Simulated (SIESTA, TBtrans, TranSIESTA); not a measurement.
# Green-function transport: Ir(111) with the stacking steps - + - + -

Which level of theory is enough for the transmission of Ir(111) with the stacking steps - + - + -? The current runs along the third cell vector; the first and last atoms are layers of the leads.

Method: PBE, numerical atomic orbitals (DZP), PseudoDojo norm-conserving files converted to PSML; other levels are named step by step, in the first sound run; inputs show where later runs differ, in SIESTA 5.4.2, TranSIESTA 5.4.2 and TBtrans 5.4.2.

**1. The starting structure**

The cell holds 18 atoms: 18 Ir. Cell: a = 2.737 Å, b = 2.737 Å, c = 40.218 Å, α = 90.0°, β = 90.0°, γ = 60.0°. Regions: left electrode layer, 3 atoms (3 Ir); scattering region, 12 atoms (12 Ir); right electrode layer, 3 atoms (3 Ir). The structure's axis is c.

Structure file:

```cif
data_structure
_symmetry_space_group_name_H-M 'P 1'
_symmetry_Int_Tables_number 1
_cell_length_a 2.7365
_cell_length_b 2.7365
_cell_length_c 40.2182
_cell_angle_alpha 90.000
_cell_angle_beta 90.000
_cell_angle_gamma 60.000
_cell_volume 260.82
loop_
_atom_site_label
_atom_site_type_symbol
_atom_site_fract_x
_atom_site_fract_y
_atom_site_fract_z
_atom_site_occupancy
Ir1 Ir 0.00000 0.00000 0.02778 1
Ir2 Ir 0.33333 0.33333 0.08333 1
Ir3 Ir 0.66667 0.66667 0.13889 1
Ir4 Ir 0.00000 0.00000 0.19444 1
Ir5 Ir 0.33333 0.33333 0.25000 1
Ir6 Ir 0.66667 0.66667 0.30556 1
Ir7 Ir 0.33333 0.33333 0.36111 1
Ir8 Ir 0.66667 0.66667 0.41667 1
Ir9 Ir 0.33333 0.33333 0.47222 1
Ir10 Ir 0.66667 0.66667 0.52778 1
Ir11 Ir 0.33333 0.33333 0.58333 1
Ir12 Ir 0.66667 0.66667 0.63889 1
Ir13 Ir 0.00000 0.00000 0.69444 1
Ir14 Ir 0.33333 0.33333 0.75000 1
Ir15 Ir 0.66667 0.66667 0.80556 1
Ir16 Ir 0.00000 0.00000 0.86111 1
Ir17 Ir 0.33333 0.33333 0.91667 1
Ir18 Ir 0.66667 0.66667 0.97222 1
```

**2. The electrode**

The half-infinite leads enter through self-energies, which come from the Hamiltonian of one bulk principal layer. This run also gives the lead's Fermi level, to which the junction is matched.

The input, ELEC.fdf:

```
SystemLabel ELEC
NumberOfAtoms 3
NumberOfSpecies 1
%block ChemicalSpeciesLabel
  1 77 Ir
%endblock ChemicalSpeciesLabel
LatticeConstant 1.0 Ang
%block LatticeVectors
  2.736503 0.000000 0.000000
  1.368252 2.369881 0.000000
  0.000000 0.000000 6.703037
%endblock LatticeVectors
AtomicCoordinatesFormat Ang
%block AtomicCoordinatesAndAtomicSpecies
  0.000000 0.000000 1.117173 1
  1.368252 0.789960 3.351518 1
  2.736503 1.579921 5.585864 1
%endblock AtomicCoordinatesAndAtomicSpecies
XC.Functional GGA
XC.Authors PBE
PAO.BasisSize DZP
PAO.EnergyShift 0.01 Ry
PAO.SplitNorm 0.15
Mesh.Cutoff 300 Ry
ElectronicTemperature 300 K
Spin non-polarized
MaxSCFIterations 200
SCF.MustConverge true
SCF.DM.Tolerance 0.0001
SCF.H.Tolerance 0.001 eV
SCF.Mixer.Method Pulay
SCF.Mixer.Weight 0.05
SCF.Mixer.History 10
WriteMullikenPop 1
%block kgrid.MonkhorstPack
  10 0 0 0.0
  0 10 0 0.0
  0 0 14 0.0
%endblock kgrid.MonkhorstPack
Diag.ParallelOverK true
TS.HS.Save true
TS.DE.Save true
```

Launch:

```console
OMP_NUM_THREADS=1 mpirun -n 4 siesta ELEC.fdf > dzp.lead.out
```

The program printed:

```text
[set-up: chosen lines alone; mixer, timer, moment and ruler lines and repeats of a warning are left out throughout]
                           *  WELCOME TO SIESTA  *
reinit: Reading from file ELEC.fdf
reinit: System Label: ELEC
Semicore shell(s) with  8 electrons included in the valence for Ir
%block PAO.Basis                 # Define Basis set
# WARNING: This information might be incomplete!
Ir                    5                    # Species label, number of l-shells
 n=5   0   1                         # n, l, Nzeta
   2.552
   1.000
 n=6   0   2                         # n, l, Nzeta
   5.960      4.325
   1.000      1.000
 n=5   1   1                         # n, l, Nzeta
   3.009
   1.000
 n=6   1   1                         # n, l, Nzeta
   5.960
   1.000
 n=5   2   2                         # n, l, Nzeta
   4.830      3.273
   1.000      1.000
%endblock PAO.Basis
siesta: System type = bulk
initatomlists: Number of atoms, orbitals, and projectors:      3    57    96
redata: Spin configuration                          = none
redata: Mesh Cutoff                                 =   300.0000 Ry
redata: Max. number of SCF Iter                     =      200
Total number of electrons:    51.000000
siesta: k-grid: Number of k-points = 760
Attempting to read DM from file... Failed...
InitMesh: MESH = 30 x 30 x 72 = 64800
InitMesh: Mesh cutoff (required, used) =   300.000   318.877 Ry
[...]
iscf     Eharris(eV)        E_KS(eV)     FreeEng(eV)     dDmax    Ef(eV) dHmax(eV)
   scf:    1    -9450.890556    -9392.293867    -9392.298752  1.847895  0.755101  8.622790
   scf:    2    -9394.086833    -9393.201112    -9393.206111  0.062303  0.562540  7.822397
   scf:    3    -9399.392249    -9397.331845    -9397.338547  0.584366 -1.341195  0.091643
   scf:    4    -9397.335403    -9397.334639    -9397.341278  0.014755 -1.286039  0.225988
   scf:    5    -9397.340208    -9397.337570    -9397.344208  0.020800 -1.313720  0.012367
   scf:    6    -9397.337230    -9397.337438    -9397.344041  0.002280 -1.304071  0.050246
   scf:    7    -9397.337673    -9397.337591    -9397.344213  0.003571 -1.316808  0.007224
   scf:    8    -9397.337596    -9397.337593    -9397.344212  0.000196 -1.317236  0.006413
   scf:    9    -9397.337593    -9397.337593    -9397.344214  0.000697 -1.319376  0.000790
mix: Pulay -- inversion failed, > SVD [rank/size] 4 / 8
   scf:   10    -9397.337593    -9397.337593    -9397.344214  0.000107 -1.318980  0.002190
   scf:   11    -9397.337593    -9397.337593    -9397.344214  0.000058 -1.319153  0.001757
   scf:   12    -9397.337593    -9397.337593    -9397.344214  0.000137 -1.319542  0.000893
   scf:   13    -9397.337592    -9397.337593    -9397.344214  0.000099 -1.319856  0.000010
SCF Convergence by DM+H criterion
max |DM_out - DM_in|         :     0.0000986492
max |H_out - H_in|      (eV) :     0.0000102169
SCF cycle converged after 13 iterations
[...]
siesta: E_KS(eV) =            -9397.3376
[...]
Max    0.000011    constrained
[...]
siesta: Final energy (eV):
siesta:  Band Struct. =   -1629.778564
siesta:       Kinetic =    2622.055575
siesta:       Hartree =    1211.945550
siesta:         Edftu =       0.000000
siesta:       Eso     =       0.000000
siesta:    Ext. field =       0.000000
siesta:         Exch. =   -1671.471693
siesta:         Corr. =    -111.625447
siesta:     Bulk bias =       0.000000
siesta:   Exch.-corr. =   -1783.097141
siesta:  Ion-electron =   -5404.592903
siesta:       Ion-ion =   -6043.648674
siesta:       Ekinion =       0.000000
siesta: D3 dispersion =       0.000000
siesta:         Total =   -9397.337593
siesta:         Fermi =      -1.319856
[...]
WARNING: BASIS_ENTHALPY and BASIS_HARRIS_ENTHALPY files are deprecated. They will be removed in future releases.
[...]
Mulliken Atomic Populations:
Atom #   charge [q] valence [e]  Species
     1     0.000000   17.000000  Ir
     2    -0.000000   17.000000  Ir
     3     0.000000   17.000000  Ir
--------------------
 Total    -0.000000
[...]
Job completed
Job completed
```

Wall time 16 s (4 MPI ranks of Arm Neoverse V1, shared host); peak memory 0.65 GiB.

Numbers from this step:

```
free energy                                    : -9397.3442 eV
Fermi energy                                   : -1.320 eV
orbitals                                       : 57
largest coupling past the next principal layer : 0 eV
```

SIESTA lists orbital radii in bohr. The longest on the lead's atoms, 5.96 bohr, is 3.15 Å, so two such orbitals overlap up to 6.31 Å; the nearest atoms of layers two apart are 9.08 Å apart. The projectors of the pseudopotentials let the Hamiltonian reach a little farther than the overlap.

A principal layer may touch only the next one. The stored Hamiltonian has no element past the next layer.

(Continued in part 2 of 4.)

[Logs are printed without paths, hosts, clocks, repeated set-up lines and the standing remarks that a program may print on its own settings, such as how far it seeks lower states.]

[Hosts, paths, dates, database ids (printed as entryN), source tags and the programs' standing remarks are cut or masked in the printed files.]

[The hand estimate by Mott's formula is printed only where it lies within 25 % of the full integral.]
